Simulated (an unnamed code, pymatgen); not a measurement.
# Mn₂InMo₄, a series: In on site 1 exchanged with Mo on site 2

Space group R-3m (no. 166), a = 3.5636 Å, c = 33.2445 Å.

| site | atom | x | y | z |
| --- | --- | --- | --- | --- |
| 3a | In | 0 | 0 | 0 |
| 6c | Mo | 0 | 0 | 0.7365 |
| 6c | Mo | 0 | 0 | 0.8616 |
| 6c | Mn | 2/3 | 1/3 | 0.8960 |

The structure is made up (other elements in a known structure type) and was relaxed with DFT (PBE) in that symmetry; it need not be stable.

The pattern is calculated, not measured: kinematic powder X-ray diffraction, neutral independent atoms without anomalous dispersion, Lorentz-polarisation factor of an unpolarised beam without monochromator (pymatgen; no thermal factor). In this Laue class inequivalent planes fall at the same angle; a line is named by one strong member, which may differ between radiations.

Radiation: Mo Kα (mean) X-rays, λ = 0.71073 Å; lines of intensity 0.1 or more. Sites are counted in the order of the table. The series: In on site 1 exchanged with Mo on site 2. At x = 0.4 the mixed sites hold 0.6 In, 0.4 Mo (multiplicity 3); 0.8 Mo, 0.2 In (multiplicity 6), and the other members scale with x.

Line positions don't change along the series; relative intensities do.

| 2θ (°) | hkl | x = 0 | 0.1 | 0.25 | 0.3 | 0.4 |
| --- | --- | --- | --- | --- | --- | --- |
| 3.67 | 003 | 8.2 | 8.7 | 9.4 | 9.6 | 10.1 |
| 7.36 | 006 | 1.4 | 1.6 | 2.0 | 2.2 | 2.4 |
| 11.04 | 009 | 2.5 | 2.3 | 2.1 | 2.0 | 1.9 |
| 13.28 | 101 | 8.5 | 8.2 | 7.9 | 7.8 | 7.5 |
| 13.45 | 012 | 0.5 | 0.6 | 0.8 | 0.9 | 1.1 |
| 14.11 | 104 | 6.6 | 6.6 | 6.6 | 6.6 | 6.6 |
| 14.74 | 0 0 12 | 2.0 | 2.0 | 1.9 | 1.9 | 1.9 |
| 15.79 | 107 | 100.0 | 100.0 | 100.0 | 100.0 | 100.0 |
| 16.49 | 018 | 31.3 | 31.3 | 31.4 | 31.4 | 31.4 |
| 18.08 | 1 0 10 | 14.1 | 14.6 | 15.2 | 15.4 | 15.9 |
| 18.45 | 0 0 15 | 11.2 | 11.2 | 11.3 | 11.3 | 11.3 |
| 18.95 | 0 1 11 | 3.3 | 3.3 | 3.3 | 3.3 | 3.3 |
| 20.79 | 1 0 13 | 0.3 | 0.3 | 0.5 | 0.5 | 0.6 |
| 21.77 | 0 1 14 | 13.9 | 13.7 | 13.4 | 13.3 | 13.1 |
| 23.01 | 110 | 48.6 | 48.8 | 49.0 | 49.1 | 49.3 |
| 23.31 | 113 | 0.5 | 0.5 | 0.5 | 0.6 | 0.6 |
| 23.80 | 1 0 16 | 11.2 | 11.1 | 11.0 | 10.9 | 10.8 |
| 24.19 | 116 | 0.3 | 0.3 | 0.5 | 0.5 | 0.6 |
| 24.85 | 0 1 17 | 8.8 | 9.0 | 9.4 | 9.6 | 9.8 |

Among lines that reach an intensity of 2 and stay in both lists, at x = 0.4 006 rises most in proportion (1.4 to 2.4) and 009 falls most (2.5 to 1.9). Each list is scaled to its own strongest line, so a change of that line moves all others; ratios of lines are what counts.

The contrast between In and Mo is 7 electrons for X-rays and 2.65 fm for neutrons (4.065 and 6.715 fm).

The same ends with neutrons of λ = 2.0775 Å (absorption by In left out) (isotropic B of 0.91 Å² (In), 1 Å² (Mo) and 1.04 Å² (Mn)), 2θ from 0° to 120°, the lines of either list (24 at most); a dash means under 0.1:

```
2θ (°)     hkl  x = 0    0.4
 10.76     003    1.0    0.1
 21.61     006    2.7    5.8
 32.66     009    9.5    6.8
 39.51     101   49.5   55.0
 40.04     012   39.2   29.6
 42.08     104    2.2    2.2
 43.56     015   10.1    6.9
 44.04  0 0 12    0.6    0.7
 47.33     107   33.0   34.2
 49.57     018  100.0  100.0
 54.68  1 0 10    7.3    4.8
 55.90  0 0 15   32.6   32.2
 67.00  0 1 14    2.1    3.2
 68.45  0 0 18    4.1    3.5
 71.32     110   28.1   27.7
 72.38     113    0.2      -
 74.12  1 0 16    0.3    0.5
 75.52     116    1.6    3.5
 77.93  0 1 17    4.9    3.1
 80.67     119   11.5    8.2
 84.73     021   13.6   15.1
 85.07     202   10.9    8.2
 86.07  1 0 19    4.7    4.6
 86.42     024    0.7    0.7
```

Measured cost of this study's runs, whether or not they are used above (Mn2InMo4), all on 4 threads of AMD EPYC 9B45 (Zen 5), shared host:

| program | run | level | atoms | k-mesh | cutoff | runs | wall time |
| --- | --- | --- | --- | --- | --- | --- | --- |
| pymatgen | X-ray powder pattern | – | – | – | – | 5 | 0.81 to 0.97 s each |
| pymatgen | neutron powder pattern | – | – | – | – | 2 | 0.92 to 0.99 s each |
| unnamed code | cell relaxation | PBE, spin-polarised | 7 | 9×9×9 | 420 eV | 1 | 2 min |

[Logs are printed without paths, hosts, clocks, repeated set-up lines and the standing remarks that a program may print on its own settings, such as how far it seeks lower states.]

[A formula made up here can match a known compound.]
